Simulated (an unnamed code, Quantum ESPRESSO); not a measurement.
# 2H-YI2, 1 layer: response to a perpendicular field, part 2 of 6

How does 2H-YI2, 1 layer respond to a gate-like field without added charge?

Quantum ESPRESSO 7.5; plane-wave DFT, PBE, GBRV ultrasoft pseudopotentials; geometry and cross-check by the unnamed code with PAW datasets.

So far: Set-up; Geometry from the unnamed code.

## Step 3: Ground state: no field

The zero-field run is the reference. tefield and dipfield are on already, so that all runs share k-points and boundary.

Level of this step: plane-wave DFT, PBE, GBRV ultrasoft pseudopotentials (Quantum ESPRESSO 7.5).

File f0.in:

```
&control
  prefix = 'f0'
  outdir = './out'
  pseudo_dir = './pseudo'
  calculation = 'scf'
  tprnfor = .true.
  tefield = .true.
  dipfield = .true.
/
&system
  ibrav = 0
  nat = 3
  ntyp = 2
  ecutwfc = 40
  ecutrho = 200
  occupations = 'smearing'
  smearing = 'fd'
  degauss = 0.004
  edir = 3
  emaxpos = 0.97
  eopreg = 0.04
  eamp = 0.0
/
&electrons
  conv_thr = 1e-09
  mixing_beta = 0.4
  electron_maxstep = 120
  mixing_mode = 'plain'
/
ATOMIC_SPECIES
  I   126.9045  i_pbe_v1.uspp.F.UPF
  Y   88.9058  y_pbe_v1.4.uspp.F.UPF
CELL_PARAMETERS angstrom
  4.12499279485760 -0.00000000000000 -0.00000000000000
  -2.06249639742880 3.57234855077445 0.00000000000000
  -0.00000000000000 -0.00000000000000 21.17745602050000
ATOMIC_POSITIONS crystal
  I   0.333333333333 0.666666666667 0.406358414480
  Y   0.000000000000 -0.000000000000 0.500000007619
  I   0.333333333333 0.666666666667 0.593641577900
K_POINTS automatic
  6 6 1 0 0 0
```

On the command line:

```
$ OMP_NUM_THREADS=1 mpirun -n 4 pw.x -nk 2 -in f0.in > f0.out
```

What it wrote:

```text
Program PWSCF v.7.5 starts
[citation notice left out]

     Parallel version (MPI & OpenMP), running on       4 processor cores
     Number of MPI processes:                 4
     Threads/MPI process:                     1

     MPI processes distributed on     1 nodes
[...]
Current dimensions of program PWSCF are:
     Max number of different atomic species (ntypx) = 10
     Max number of k-points (npk) =  40000
     Max angular momentum in pseudopotentials (lmaxx) =  4
     Presently no symmetry can be used with electric field

     K-points division:     npool     =       2
     R & G space division:  proc/nbgrp/npool/nimage =       2
     Subspace diagonalization in iterative solution of the eigenvalue problem:
     a serial algorithm will be used

     Parallelization info
     --------------------
     sticks:   dense  smooth     PW     G-vecs:    dense   smooth      PW
     Min         423     336    105                50401    36026    6455
     Max         424     337    106                50418    36039    6458
     Sum         847     673    211               100819    72065   12913

     Using Slab Decomposition

     bravais-lattice index     =            0
     lattice parameter (alat)  =       7.7951  a.u.
     unit-cell volume          =    2105.9469 (a.u.)^3
     number of atoms/cell      =            3
     number of atomic types    =            2
     number of electrons       =        25.00
     number of Kohn-Sham states=           17
     kinetic-energy cutoff     =      40.0000  Ry
     charge density cutoff     =     200.0000  Ry
     scf convergence threshold =      1.0E-09
     mixing beta               =       0.4000
     number of iterations used =            8  plain     mixing
     Exchange-correlation=  SLA  PW   PBX  PBC
                           (   1   4   3   4   0   0   0)

     celldm(1)=   7.795107  celldm(2)=   0.000000  celldm(3)=   0.000000
     celldm(4)=   0.000000  celldm(5)=   0.000000  celldm(6)=   0.000000

     crystal axes: (cart. coord. in units of alat)
               a(1) = (   1.000000  -0.000000  -0.000000 )
               a(2) = (  -0.500000   0.866025   0.000000 )
               a(3) = (  -0.000000  -0.000000   5.133938 )

     reciprocal axes: (cart. coord. in units 2 pi/alat)
               b(1) = (  1.000000  0.577350  0.000000 )
               b(2) = (  0.000000  1.154701  0.000000 )
               b(3) = (  0.000000  0.000000  0.194782 )

     PseudoPot. # 1 for I  read from file:
     ./pseudo/i_pbe_v1.uspp.F.UPF
     Pseudo is Ultrasoft + core correction, Zval =  7.0
     Generated by new atomic code, or converted to UPF format
     Using radial grid of  893 points,  6 beta functions with:
                l(1) =   0
                l(2) =   0
                l(3) =   1
                l(4) =   1
                l(5) =   2
                l(6) =   2
     Q(r) pseudized with  8 coefficients,  rinner =    1.500   1.500   1.500
                                                       1.500   1.500

     PseudoPot. # 2 for Y  read from file:
     ./pseudo/y_pbe_v1.4.uspp.F.UPF
     Pseudo is Ultrasoft + core correction, Zval = 11.0
     Generated by new atomic code, or converted to UPF format
     Using radial grid of  885 points,  6 beta functions with:
                l(1) =   0
                l(2) =   0
                l(3) =   1
                l(4) =   1
                l(5) =   2
                l(6) =   2
     Q(r) pseudized with  8 coefficients,  rinner =    1.200   1.200   1.200
                                                       1.200   1.200

     atomic species   valence    mass     pseudopotential
     I                 7.00   126.90450     I ( 1.00)
     Y                11.00    88.90580     Y ( 1.00)

     No symmetry found

   Cartesian axes

     site n.     atom                  positions (alat units)
         1        I      tau(   1) = (  -0.0000000   0.5773503   2.0862188  )
         2        Y      tau(   2) = (   0.0000000  -0.0000000   2.5669689  )
         3        I      tau(   3) = (  -0.0000000   0.5773503   3.0477189  )

     number of k points=    20  Fermi-Dirac smearing, width (Ry)=  0.0040
                       cart. coord. in units 2pi/alat
        k(    1) = (   0.0000000   0.0000000   0.0000000), wk =   0.0555556
        k(    2) = (   0.0000000   0.1924501   0.0000000), wk =   0.1111111
        k(    3) = (   0.0000000   0.3849002   0.0000000), wk =   0.1111111
        k(    4) = (   0.0000000  -0.5773503   0.0000000), wk =   0.0555556
        k(    5) = (   0.1666667   0.0962250   0.0000000), wk =   0.1111111
        k(    6) = (   0.1666667   0.2886751   0.0000000), wk =   0.1111111
        k(    7) = (   0.1666667   0.4811252   0.0000000), wk =   0.1111111
        k(    8) = (   0.1666667  -0.4811252   0.0000000), wk =   0.1111111
        k(    9) = (   0.1666667  -0.2886751   0.0000000), wk =   0.1111111
        k(   10) = (   0.1666667  -0.0962250   0.0000000), wk =   0.1111111
[...]
k(   20) = (  -0.5000000  -0.8660254   0.0000000), wk =   0.0555556

     Dense  grid:   100819 G-vectors     FFT dimensions: (  36,  36, 192)

     Smooth grid:    72065 G-vectors     FFT dimensions: (  32,  32, 162)

     Check: negative core charge=   -0.000002

     Initial potential from superposition of free atoms

     starting charge      24.9953, renormalised to      25.0000

     negative rho (up, down):  3.269E-04 0.000E+00

     Adding external electric field

     Computed dipole along edir(3) :
        Dipole               -0.0000 Ry au,         -0.0000 Debye
        Dipole field         -0.0000 Ry au,

        Potential amp.        0.0000 Ry
        Total length         38.4188 bohr

     Starting wfcs are   21 randomized atomic wfcs

     Self-consistent Calculation

     iteration #  1     ecut=    40.00 Ry     beta= 0.40
     Davidson diagonalization with overlap
     ethr =  1.00E-02,  avg # of iterations =  2.0

     Threshold (ethr) on eigenvalues was too large:
     Diagonalizing with lowered threshold

     Davidson diagonalization with overlap
     ethr =  1.20E-04,  avg # of iterations =  4.7

     negative rho (up, down):  3.068E-04 0.000E+00

     Adding external electric field

     Computed dipole along edir(3) :
        Dipole                0.0000 Ry au,          0.0000 Debye
        Dipole field          0.0000 Ry au,

        Potential amp.       -0.0000 Ry
        Total length         38.4188 bohr

     total energy              =    -224.38430379 Ry
     estimated scf accuracy    <       0.04958649 Ry

     iteration #  2     ecut=    40.00 Ry     beta= 0.40
[...]
negative rho (up, down):  2.911E-04 0.000E+00

[...]
Dipole               -0.0001 Ry au,         -0.0003 Debye
[...]
total energy              =    -224.39490581 Ry
     estimated scf accuracy    <       0.01496921 Ry

     iteration #  3     ecut=    40.00 Ry     beta= 0.40
[...]
negative rho (up, down):  2.808E-04 0.000E+00

[...]
Dipole                0.0003 Ry au,          0.0007 Debye
[...]
total energy              =    -224.39752003 Ry
     estimated scf accuracy    <       0.00134852 Ry

     iteration #  4     ecut=    40.00 Ry     beta= 0.40
[...]
negative rho (up, down):  2.746E-04 0.000E+00

[...]
Dipole               -0.0008 Ry au,         -0.0020 Debye
[...]
total energy              =    -224.39766256 Ry
     estimated scf accuracy    <       0.00022532 Ry

     iteration #  5     ecut=    40.00 Ry     beta= 0.40
[...]
negative rho (up, down):  2.708E-04 0.000E+00

[...]
Dipole                0.0015 Ry au,          0.0038 Debye
[...]
total energy              =    -224.39770948 Ry
     estimated scf accuracy    <       0.00005925 Ry

     iteration #  6     ecut=    40.00 Ry     beta= 0.40
[...]
negative rho (up, down):  2.688E-04 0.000E+00

[...]
Dipole               -0.0006 Ry au,         -0.0014 Debye
[...]
total energy              =    -224.39772811 Ry
     estimated scf accuracy    <       0.00000465 Ry

     iteration #  7     ecut=    40.00 Ry     beta= 0.40
[...]
negative rho (up, down):  2.677E-04 0.000E+00

[...]
Dipole                0.0000 Ry au,          0.0001 Debye
[...]
total energy              =    -224.39772802 Ry
     estimated scf accuracy    <       0.00000656 Ry

     iteration #  8     ecut=    40.00 Ry     beta= 0.40
[...]
negative rho (up, down):  2.671E-04 0.000E+00

[...]
Dipole                0.0000 Ry au,          0.0001 Debye
[...]
total energy              =    -224.39772947 Ry
     estimated scf accuracy    <       0.00000015 Ry

     iteration #  9     ecut=    40.00 Ry     beta= 0.40
[...]
negative rho (up, down):  2.667E-04 0.000E+00

[...]
Dipole               -0.0000 Ry au,         -0.0000 Debye
[...]
total energy              =    -224.39772958 Ry
     estimated scf accuracy    <       0.00000004 Ry

     iteration # 10     ecut=    40.00 Ry     beta= 0.40
[...]
negative rho (up, down):  2.662E-04 0.000E+00

[...]
Dipole                0.0001 Ry au,          0.0001 Debye
[...]
End of self-consistent calculation

          k = 0.0000 0.0000 0.0000 (  8967 PWs)   bands (ev):

   -43.5077 -23.5885 -23.4416 -23.4416 -14.2361 -13.8419  -5.3947  -3.4476
    -2.9784  -2.9784  -2.7013  -2.7013   0.6004   1.7248   1.7795   1.7796
     2.0766

          k = 0.0000 0.1925 0.0000 (  8967 PWs)   bands (ev):

   -43.5058 -23.5785 -23.4765 -23.4490 -14.1071 -13.7833  -5.1832  -3.7862
    -3.6050  -3.1851  -3.0148  -2.9483   0.4118   1.6604   1.9261   2.0022
     2.4220

          k = 0.0000 0.3849 0.0000 (  8998 PWs)   bands (ev):

   -43.5021 -23.5583 -23.5451 -23.4636 -13.8324 -13.6582  -5.0192  -4.6666
    -4.4768  -3.3572  -3.3342  -3.1068  -0.0646   2.1607   2.2691   2.4823
     2.9352

          k = 0.0000-0.5774 0.0000 (  9014 PWs)   bands (ev):

   -43.5002 -23.5787 -23.5482 -23.4709 -13.6847 -13.5911  -5.4649  -4.9084
    -4.4772  -3.5327  -3.3300  -3.1601  -0.1901   2.4197   2.6760   2.9810
     3.1121

          k = 0.1667 0.0962 0.0000 (  8967 PWs)   bands (ev):

   -43.5058 -23.5785 -23.4765 -23.4490 -14.1071 -13.7833  -5.1832  -3.7862
    -3.6050  -3.1851  -3.0148  -2.9483   0.4118   1.6604   1.9261   2.0022
     2.4220

          k = 0.1667 0.2887 0.0000 (  8978 PWs)   bands (ev):

   -43.5030 -23.5634 -23.5218 -23.4663 -13.9039 -13.6904  -4.8649  -4.5605
    -4.1396  -3.5759  -3.2940  -3.1624   0.1847   1.7001   2.2457   2.4856
     2.8352

[...]
the Fermi energy is     0.1747 ev

!    total energy              =    -224.39772959 Ry
     estimated scf accuracy    <          2.3E-10 Ry
     smearing contrib. (-TS)   =      -0.00295008 Ry
     internal energy E=F+TS    =    -224.39477951 Ry

     The total energy is F=E-TS. E is the sum of the following terms:
     one-electron contribution =    -564.34624383 Ry
     hartree contribution      =     284.32075743 Ry
     xc contribution           =    -124.26551282 Ry
     ewald contribution        =     179.89621971 Ry
     electric field correction =       0.00000000 Ry

     convergence has been achieved in  10 iterations

     negative rho (up, down):  2.662E-04 0.000E+00

     Forces acting on atoms (cartesian axes, Ry/au):

     atom    1 type  1   force =    -0.00000071   -0.00000100   -0.00001954
     atom    2 type  2   force =     0.00000108    0.00000115   -0.00000364
     atom    3 type  1   force =    -0.00000037   -0.00000015    0.00002318

     Total force =     0.000031     Total SCF correction =     0.000045
     SCF correction compared to forces is large: reduce conv_thr to get better values

[...]
=------------------------------------------------------------------------------=
   JOB DONE.
=------------------------------------------------------------------------------=
```

Read from the output:

| Property | Result |
| --- | --- |
| free energy | -3053.0866 eV |
| energy at zero smearing | -3053.0666 eV |
| Fermi energy | 0.1747 eV |
| dipole along the normal | 2.08e-5 e·Å |

The run needed 10 iterations to bring the estimated error under 1e-09 Ry.

## Step 4: Potential by pp.x

The vacuum level is read from the electrostatic potential (plot_num = 11), averaged over planes.

File f0.pot.in:

```
&inputpp
  prefix = 'f0'
  outdir = './out'
  filplot = 'f0.pot.dat'
  plot_num = 11
/
```

On the command line:

```
$ OMP_NUM_THREADS=1 mpirun -n 4 pp.x -in f0.pot.in > f0.pot.out
```

Read from the output:

| Quantity | Value |
| --- | --- |
| work function of the upper face | 3.650 eV |
| slope of the potential above | 3.09e-5 eV/Å |
| upper vacuum line continued to the top atoms, over the Fermi level | 3.650 eV |
| work function of the lower face | 3.651 eV |
| slope of the potential below | -2.29e-5 eV/Å |
| lower vacuum line continued to the bottom atoms, over the Fermi level | 3.651 eV |

The vacuum is flat to 0.1 meV/Å, so its level is well defined. Inside the slab the curve depends on the local part of the pseudopotentials; only the vacuum level has a meaning of its own.

(Continued in part 3 of 6.)

[Logs are printed without paths, hosts, clocks, repeated set-up lines and the standing remarks that a program may print on its own settings, such as how far it seeks lower states.]

[Hosts, paths, dates, database ids (printed as entryN), source tags and the programs' standing remarks are cut or masked in the printed files.]

[Maps of the electrostatic potential energy from the unnamed code leave out the sawtooth potential of an applied field or a dipole correction, so their vacuum need not be flat; planar profiles and work functions include it.]
